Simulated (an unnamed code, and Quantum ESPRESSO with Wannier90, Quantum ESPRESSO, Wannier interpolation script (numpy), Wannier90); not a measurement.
**Do two codes agree on the Hall response of free-standing triangular Re monolayer, spacing 2.74 A?**

The same cell of free-standing triangular Re monolayer, spacing 2.74 A goes through two programs. Which numbers are robust?

Calculated with the unnamed code, and Quantum ESPRESSO with Wannier90; PBE, plane waves, spinors with spin–orbit coupling; Wannier interpolation.

### 1. Set-up

The cell holds 1 atom: 1 Re. Cell: a = 2.740 Å, b = 2.740 Å, c = 14.000 Å, α = 90.0°, β = 90.0°, γ = 120.0°. model lattice. Vacuum lies along c.

 

### 2. SCF on spinors, the unnamed code

Without spin–orbit coupling the anomalous Hall conductivity of a collinear magnet vanishes, so the run uses two-component states. It also sets the energy scale for the windows of the Wannier step. With the coupling on, the direction of the moments lowers the symmetry and decides which components may be finite. A path through the zone is solved too, as a test for the model.

Starting order: parallel moments, majority spin along (0.00, 0.00, 1.00).

File input.yaml:

```yaml
crystal:
  lattice:
    - [2.74, 0.0, 0.0]
    - [-1.37, 2.37291, 0.0]
    - [0.0, 0.0, 14.0]
  atoms:
    - { symbol: Re, position: [0.0, 0.0, 0.5], spin: 1.0, spin_axis: [0.0, 0.0, 1.0] }
kpoints:
  mp_grid: { grid: [9, 9, 1] }
  band_path:
    path:
      - [0.0, 0.0, 0.0]
      - [0.4999999689, 4.15e-08, 0.0]
      - [0.3333333126, 0.3333333955, 0.0]
      - [0.0, 0.0, 0.0]
    npoints: 15
scf:
  occupations: { method: fermi_dirac, width: 0.05 }
  n_extra_bands: 13
  max_iter: 120
hamiltonian:
  xc: pbe
  pseudopotentials: { kind: nc_fr }
magnetization:
  noncollinear: true
  spin_orbit: true
basis:
  ecutwfc: 780.0
output:
  write_bands: true
  eigenvalues: true
checkpoint:
  write: ck
```

Run with:

```sh
> dft run input.yaml --threads 2 --pin off --max-ram 6144MiB --backend cpu --events-out ev --progress --plain --runs-dir out
```

Numbers of over 12 decimals in the logs are rounded to 6 here.

Log:

```text
Warning: basis.ecutwfc = 780 eV is below the records' recommended 979.609905 eV, and the density's cutoff is lower with it unless basis.ecutrho_ratio is high enough to keep the records' density cutoff: compare with a run at a higher cutoff
scf.n_extra_bands = 13 over 15 filled bands (N_el = 15.0): the run solves 28 bands
Engine: dft, aarch64-unknown-linux-gnu
Pseudopotentials: kind: nc_fr
[...]
k-point 0: bands = [... 11 lower, -2.2069, -1.9426, -1.8502, -1.1494, -1.0516, -0.0247, 0.2052, 1.3455, ... 9 higher]
  k-point 1: bands = [... 11 lower, -2.0794, -2.0459, -1.9584, -0.9413, -0.8567, -0.7360, -0.5531, 1.4251, ... 9 higher]
  k-point 2: bands = [... 11 lower, -2.4030, -2.1234, -2.0244, -1.5837, -1.3112, 0.2230, 0.3092, 1.1812, ... 9 higher]
  k-point 11: bands = [... 11 lower, -2.2680, -2.2639, -2.1917, -1.7809, -1.7063, -0.2352, 0.3612, 6.6693, ... 9 higher]
[key lines of the parts left out:]
SCF converged after 18 iterations
Magnetization: |M| = 0.3726 μB,  M = (-0.0000, +0.0000, +0.3726) μB
Free energy (F): -2363.437002 eV
Fermi energy:    -0.744208 eV
```

Elapsed: 28 s, on 2 threads of Arm Neoverse V2, shared host; peak memory 0.58 GiB; 54 s of CPU time.

Read from the output:

```yaml
fermi_energy: -0.7442 eV
magnetization: 0.3726 μB
```

The largest moment ends at 0.22 μB, far under the largest typed one.

The cutoff lies under the one recommended for these potentials, to save time; total energies need not be converged at it.

### 3. The Wannier set

The dense sums are done on a tight-binding model made from this coarse mesh. The frozen window covers the Fermi energy, where the model has to be best; the outer window reaches high to give the trial orbitals states to project on.

Trial orbitals: Re 6s, Re 6p and Re 5d (18 spinor functions). The windows are counted from the Fermi energy of the run before: outer to 38.0 eV above it, frozen to 3.0 eV.

input.yaml, the sections that differ from step 2:

```yaml
kpoints:
  mp_grid: { grid: [9, 9, 1] }
checkpoint:
  read: ck
  post_process_only: true
output:
  wannier:
    kmesh: [6, 6, 1]
    projections:
      - { species: Re, l: s, shell: 6 }
      - { species: Re, l: p, shell: 6 }
      - { species: Re, l: d, shell: 5 }
    seedname: w
    disentanglement:
      window: [-7.67, 37.26]
      frozen_window: [-7.67, 2.26]
      conv_tol: 1.0e-07
      mix: 0.5
    minimise: true
    conv_tol: 1.0e-05
    max_iter: 1500
    write_tb: true
    ahc: { kmesh: [18, 18, 1], sigma_tolerance_s_per_cm: 10.0 }
# crystal, scf, hamiltonian, magnetization, basis: as in step 2
```

Log:

```text
[...]
Re: the file doesn't list 6p, so it is added from the neutral free atom
[...]
Crystal: 1 atoms, lattice volume = 91.025 Å³
Basis set: ecut = 780 eV, 4503 PW (Γ)
Bands: 28, of which v1, the nominal top of the filled ones, is band 15 counted from 1 (14 counted from 0)
Symmetry: 12 space group operations + 12 with time reversal
[...]
k-points: 12 of 81 (time reversal used)
[...]
WARN: <dir> 34 periodic images of 32 elements of H(R) lie 4.88e-4 to 1.95e-3 Å beyond their element's nearest image, near the 9.77e-4 Å window within which an element is shared among its images; whether they share it moves the interpolated H(k) by 1.2e-2 eV (Frobenius norm, root mean square over the Brillouin zone); at the model's own mesh points H(k) does not change
[key lines of the parts left out:]
Magnetization: |M| = 0.3726 μB,  M = (+0.0000, -0.0000, +0.3726) μB
Free energy (F): -2363.437002 eV
Fermi energy:    -0.744208 eV
```

Wall time 98 s (2 threads); peak memory 0.96 GiB.

This step gave:

| Item | Value |
| --- | --- |
| gauge-invariant spread | 17.26 Å² |
| total spread | 21.48 Å² |
| line searches of the spread | 53 |
| subspace iterations | 369 |
| mean miss of frozen states between mesh points | 0.01124 eV |

The run warns that some states missed the solver's threshold; the test on the path below shows whether that reached the model.

### 4. Sums over the zone

Now the model is summed over the zone. Several meshes show the convergence; the finer ones use the symmetry of the state to skip equivalent points.

A script picks the subspace from the projections, lowers the spread by a short descent, and takes spin and orbital operators from the orthonormalised projections. Pairs of states closer than 0.02 eV are damped in the spin and orbital sums (the key broadening serves the optics alone). Meshes are rounded to multiples of the Wannier mesh, and the results are averaged over the point group, which imposes its zeros and equalities. The tops of the windows are set anew from the energies on the Wannier mesh. The key l_leaves_out drops the listed p shells from the orbital operator. The cell holds 14.0 Å along the normal, vacuum included. Logs give S/cm of that cell; tables and results give the sheet's conductance, and components with a current or field along the normal have no meaning. The axis is that of the majority spin, which the programs print as a positive magnetization.

File berry.in:

```
seed = w
model = projections
fermi_energy = -0.74421
temperature = 200
threads = 2
electrons = 7
moments = 0.000 -0.000 0.220
meshes = 66 66 1  150 150 1  222 222 1
reduce_mesh = true
outer_window = -7.67 37.01
frozen_window = -7.67 2.26
subspace_iterations = 15
spread_steps = 150
start = atomic
l_leaves_out = 2  # p shells of the metals
broadening = 0.05
plane = -0.5 -0.5 -0.0  1 0 0  0 1 0
plane_points = 61
node_window = 0.2
node_mesh = 14
tight_binding_limit = true
bands_file = bands.tsv
path = 0 0 0  0.49999997 4.15e-08 0  0.33333331 0.3333334 0  0 0 0
check_window = 1.5
```

Run with:

```sh
> python berry.py berry.in
```

Log:

```text
Wannier interpolation of Berry-phase quantities

 bands 120, functions 18, k-points 36 (6 6 1), neighbours 8
 states in the outer window: 92 to 111; frozen: 10 to 14
 subspace: Omega_I = 17.3176 A^2 after 15 iterations; least singular value of the projections 5.62e-02; spread descent 150 steps; share on the trial orbitals 0.9380
 total spread 21.7861 A^2
   n      centre (A)                     spread (A^2)
   1   -0.0147    0.0111    6.9990     1.0779
   2   -0.0138   -0.0269    6.9991     1.0986
   3    0.4484   -0.2783    6.3642     1.2735
   4    0.2630    0.4672    6.3624     1.2777
   5   -0.4917   -0.1206    7.6746     1.2590
   6   -0.5371    0.0196    7.5444     1.2868
[...]
sums are averaged over 24 operations of the point group (12 with time reversal)
 Fermi level of the model for 7 electrons at 200 K: -0.6883 eV (+56 meV from the typed one)

 bands on the path within 1.5 eV of the Fermi level: miss against the run's own, r.m.s. 15.7 meV, largest 84 meV (489 levels)
 model ready after 5 s

 anomalous Hall conductivity at the Fermi level (S/cm)
   mesh            T = 0: yz          zx          xy    |  T: yz          zx          xy       seconds   points summed
   66   66    1          0.0         0.0       -35.1  |         0.0         0.0       -78.7       1.1      4356
  150  150    1          0.0         0.0       -49.8  |         0.0         0.0       -94.4       0.6      2340
  222  222    1          0.0         0.0       -41.7  |         0.0         0.0      -101.3       1.2      4788
 mesh 66 66 1: spin Hall z:xy x:yz y:zx     205.1      17.5      76.2; orbital    1280.5    -319.7     433.5; Nernst   0.000   0.000  -2.732
 mesh 150 150 1: spin Hall z:xy x:yz y:zx     202.0      17.1      79.4; orbital    1273.9    -320.0     435.6; Nernst   0.000   0.000  -2.902
 mesh 222 222 1: spin Hall z:xy x:yz y:zx     202.3      17.2      79.6; orbital    1273.5    -319.9     433.5; Nernst   0.000   0.000  -3.033
 without the off-diagonal position elements, mesh 150 150 1, at T:         0.0         0.0      -111.7
 largest part removed by the averaging on the shifted mesh 66 66 1 (noise of model and mesh): ahc 0, shc 32, ohc 101

 at the Fermi level, T = 200 K: states below 7.000, density of states 2.550 /eV a cell
 anomalous Nernst conductivity yz zx xy (A/(m K)):     0.000     0.000    -3.033
 plasma energies xx yy zz (eV):    4.936    4.936    0.000
 spin moment of the model (muB):    0.000    0.000    0.389
 orbital moment about the atoms (muB):   0.0000   0.0000  -0.0210
 spin Hall conductivity ((hbar/e) S/cm); rows current, columns field
   x         0.0        0.0        0.0
             0.0        0.0       17.2
             0.0      -79.6        0.0
   y         0.0        0.0      -17.2
             0.0        0.0        0.0
            79.6        0.0        0.0
   z         0.0      202.3        0.0
          -202.3        0.0        0.0
             0.0        0.0        0.0
 orbital (atom-centred) Hall conductivity ((hbar/e) S/cm); rows current, columns field
   x         0.0        0.0        0.0
             0.0        0.0     -319.9
             0.0     -433.5        0.0
   y         0.0        0.0      319.9
             0.0        0.0        0.0
           433.5        0.0        0.0
   z         0.0     1273.5        0.0
         -1273.5        0.0        0.0
             0.0        0.0        0.0
[...]
curvature map on 61 x 61 points: largest |Omega| x y z (A^2)        0.1        0.2      108.4

 touching points of neighbouring bands within 0.2 eV: 0 found (0 s; the search isn't exhaustive)
    k (fractional)              lower band  E-EF (eV)  Chern number

 done after 9 s
```

It took 9 s on 2 threads; peak memory 0.35 GiB; 12 s of CPU time.

Counting electrons on the dense mesh moves the Fermi energy by +56 meV from the typed one; the mesh and smearing of the self-consistent run and the miss of the model all enter. All sums of the script use the moved value.

The model follows the run's bands within 1.5 eV of the Fermi energy to 16 meV r.m.s. and 84 meV at worst, inside the 50 and 400 meV that were set as limits.

On the meshes from coarse to fine the Hall conductance at 200 K reads -0.284, -0.341 and -0.366 e²/h. The last step changes it by about 7 %.

On the meshes from coarse to fine the spin Hall component z:xy at 200 K reads 0.741, 0.730 and 0.731 (hbar/e) e²/h. The last step changes it by under 1 %, so at the Fermi energy the sum has settled for this model.

T = 200 K, mesh [222, 222, 1]. Table of anomalous Hall conductivity, xy by shift of the Fermi energy, zero at the neutral filling:

shift of the Fermi energy (eV), anomalous Hall conductivity, xy (e²/h) and a bar from the least value:
```
    -1.50       1.36 ###################
    -1.40       0.86 ################
    -1.30      -0.37 ########
    -1.20       0.42 #############
    -1.10      -0.04 ##########
    -1.00      -0.17 ##########
    -0.90      -0.43 ########
    -0.80      -0.68 ######
    -0.65      -0.24 #########
    -0.55      -0.20 #########
    -0.45      -0.32 #########
    -0.35      -0.61 #######
    -0.25      -0.67 ######
    -0.15      -0.74 ######
    -0.05      -1.68 
     0.00      -0.37 ########
     0.05       0.46 ##############
     0.15       1.21 ##################
     0.25       1.79 ######################
     0.35       2.42 ##########################
     0.45       2.15 ########################
     0.55       1.25 ###################
     0.65       0.61 ###############
     0.80       0.03 ###########
     0.90      -0.57 #######
     1.00      -0.42 ########
     1.10      -0.33 #########
     1.20      -0.47 ########
     1.30      -1.10 ####
     1.40      -0.11 ##########
     1.50       3.01 ##############################
```

T = 200 K, mesh [222, 222, 1]. Spin Hall conductivity, z:xy against shift of the Fermi energy, zero at the neutral filling:

| shift of the Fermi energy (eV) | spin Hall conductivity, z:xy ((hbar/e) e²/h) |
| --- | --- |
| -1.50 | -0.746 |
| -1.35 | -1.41 |
| -1.20 | -1.37 |
| -1.05 | -1.28 |
| -0.95 | -1.13 |
| -0.80 | -1.02 |
| -0.65 | -0.989 |
| -0.50 | -0.817 |
| -0.35 | -0.413 |
| -0.20 | 0.331 |
| -0.05 | 0.782 |
| 0.00 | 0.731 |
| 0.05 | 0.69 |
| 0.20 | 0.837 |
| 0.35 | 1.10 |
| 0.50 | 0.732 |
| 0.65 | 0.282 |
| 0.80 | -0.194 |
| 0.95 | -0.837 |
| 1.05 | -0.736 |
| 1.20 | -0.709 |
| 1.35 | -0.991 |
| 1.50 | -0.808 |

### 5. The state with spin–orbit coupling, Quantum ESPRESSO

The second program starts from the same cell and the same pattern of moments (typed as fractions of the valence charge, somewhat larger).

Starting order: parallel moments, majority spin along (0.00, 0.00, 1.00).

File scf.in:

```
&control
  calculation = 'scf', prefix = 'w', outdir = './tmp', pseudo_dir = './pseudo'
/
&system
  ibrav = 0, nat = 1, ntyp = 1
  ecutwfc = 61
  occupations = 'smearing', smearing = 'fd', degauss = 0.003675
  nbnd = 29
  noncolin = .true., lspinorb = .true.
  starting_magnetization(1) = 0.100, angle1(1) = 0.0000, angle2(1) = 0.0000
/
&electrons
  conv_thr = 1e-09, mixing_beta = 0.4, mixing_mode = 'plain', electron_maxstep = 100
/
CELL_PARAMETERS angstrom
 2.74000000 0.00000000 0.00000000
 -1.37000000 2.37291000 0.00000000
 0.00000000 0.00000000 14.00000000
ATOMIC_SPECIES
 Re 1.0 Re.upf
ATOMIC_POSITIONS crystal
 Re 0.00000000 0.00000000 0.50000000
K_POINTS automatic
 9 9 1 0 0 0
```

Run with:

```sh
> OMP_NUM_THREADS=1 mpirun -n 2 pw.x -nk 2 -in scf.in > scf.out
```

Log:

```text
[excerpt: banner, timings and solver notes left out]
Program PWSCF v.7.5 starts
     bravais-lattice index     =            0
     lattice parameter (alat)  =       5.1778  a.u.
     unit-cell volume          =     614.2660 (a.u.)^3
     number of atoms/cell      =            1
     number of atomic types    =            1
     number of electrons       =        15.00
     number of Kohn-Sham states=           29
[...]
Called by *egterg:
     Called by h_psi:
     General routines
     Parallel routines
=------------------------------------------------------------------------------=
   JOB DONE.
=------------------------------------------------------------------------------=
=------------------------------------------------------------------------------=
   JOB DONE.
=------------------------------------------------------------------------------=
[key lines of the parts left out:]
total magnetization       =     0.00    -0.00     0.37 Bohr mag/cell
!    total energy              =    -173.70944151 Ry
the Fermi energy is    -0.7425 ev
convergence has been achieved in  15 iterations
```

This step gave:

```yaml
fermi_energy: -0.7425 eV
magnetization: 0, 0, 0.37 μB
absolute_magnetization: 0.38 μB
```

The largest moment ends at 0.25 μB, far under the largest typed one.

### 6. Non-self-consistent run

This interface needs every point of a uniform mesh, without symmetry, and many empty states for the outer window.

File nscf.in:

```
&control
  calculation = 'nscf', prefix = 'w', outdir = './tmp', pseudo_dir = './pseudo', verbosity = 'low'
/
&system
  ibrav = 0, nat = 1, ntyp = 1
  ecutwfc = 61
  occupations = 'smearing', smearing = 'fd', degauss = 0.003675
  nbnd = 89
  noncolin = .true., lspinorb = .true.
  starting_magnetization(1) = 0.100, angle1(1) = 0.0000, angle2(1) = 0.0000
  nosym = .true., noinv = .true.
/
&electrons
  conv_thr = 1e-09, mixing_beta = 0.4, mixing_mode = 'plain', electron_maxstep = 100, diago_full_acc = .true.
/
CELL_PARAMETERS angstrom
 2.74000000 0.00000000 0.00000000
 -1.37000000 2.37291000 0.00000000
 0.00000000 0.00000000 14.00000000
ATOMIC_SPECIES
 Re 1.0 Re.upf
ATOMIC_POSITIONS crystal
 Re 0.00000000 0.00000000 0.50000000
K_POINTS crystal
36
 0.0000000000 0.0000000000 0.0000000000 0.02777778
 0.0000000000 0.1666666667 0.0000000000 0.02777778
 0.0000000000 0.3333333333 0.0000000000 0.02777778
 ... (the rest of the uniform mesh)
```

Run with:

```sh
> OMP_NUM_THREADS=1 mpirun -n 2 pw.x -nk 2 -in nscf.in > nscf.out
```

Log:

```text
[excerpt: banner, timings and solver notes left out]
[banner, memory and clock lines left out]
     bravais-lattice index     =            0
     lattice parameter (alat)  =       5.1778  a.u.
     unit-cell volume          =     614.2660 (a.u.)^3
     number of atoms/cell      =            1
     number of atomic types    =            1
     number of electrons       =        15.00
     number of Kohn-Sham states=           89
     kinetic-energy cutoff     =      61.0000  Ry
     charge density cutoff     =     244.0000  Ry
[...]
22.1509  22.2480  22.8461  22.9467  23.0170  23.1006  23.6529  23.7036
    25.1724  25.2609  25.4173  25.5041  25.7043  25.7671  26.3657  26.5301
    27.9469  28.0546  28.5067  28.6379  29.4496  29.5176  29.8990  30.0343
    30.1042  30.1666  31.2098  31.3493  31.4265  31.5659  31.6893  31.7244
    32.2619
     the Fermi energy is    -0.7366 ev
     (compare with:    -0.7425 eV, computed in scf)
     XML data file, pseudopotentials, collected wavefunctions
```

Hardware: 2 MPI ranks.

### 7. Overlaps, projections and spin matrices

Overlaps between neighbouring points give spreads and the position operator; the spin matrices serve the spin current.

File pw2wan.in:

```
&inputpp
  outdir = './tmp', prefix = 'w', seedname = 'w'
  write_mmn = .true., write_amn = .true., write_spn = .true., spn_formatted = .true.
/
```

Run with:

```sh
> OMP_NUM_THREADS=1 mpirun -n 2 pw2wannier90.x -in pw2wan.in > pw2wannier90.out
```

Log:

```text
[excerpt: banner, timings and solver notes left out]
[banner, memory and clock lines left out]
     Reading nscf_save data
     ./tmp/w.save/
     IMPORTANT: XC functional enforced from input :
     Exchange-correlation= PBE
                           (   1   4   3   4   0   0   0)
     Any further DFT definition will be discarded
     Please, verify this is what you really want
     Reading collected, re-writing distributed wavefunctions
      Spin CASE ( non-collinear )
  Wannier mode is: standalone
  -----------------
  *** Reading nnkp
  -----------------
[...]
0.000000    0.000000    2.554745  1  1  1    1.000000
[... cut ...]
  *** Compute  A projections
  Number of local k points =       36
  AMN calculated
  ---------------
  *** Compute  M
  ---------------
  Number of local k points =       36
  MMN calculated
  ------------------
  *** Compute  Spin
  ------------------
  Number of local k points =       36
  SPIN calculated
  *** Orbital terms are not computed
  *** SHC terms are not computed
  ----------------
  *** Write bands
  ----------------
  *** Plot info is not printed
  *** Parity info is not printed
  ------------
  *** Stop pp
  ------------
     Internal routines:
     Internal routines:
```

(Continued in part 2 of 2.)

[Logs and program files are shortened in this print: banners, set-up blocks, solver, clock and traceback lines can be left out without a mark of their own.]

[Logs are printed without paths, hosts, clocks, repeated set-up lines and the standing remarks that a program may print on its own settings, such as how far it seeks lower states.]

[Hosts, paths, dates, database ids (printed as entryN), source tags and the programs' standing remarks are cut or masked in the printed files.]

[Where a cell is said to come from a database of computed structures, the database is the Materials Project.]

[Lattice constants of own cells that a recipe calls measured were typed without a cited source.]
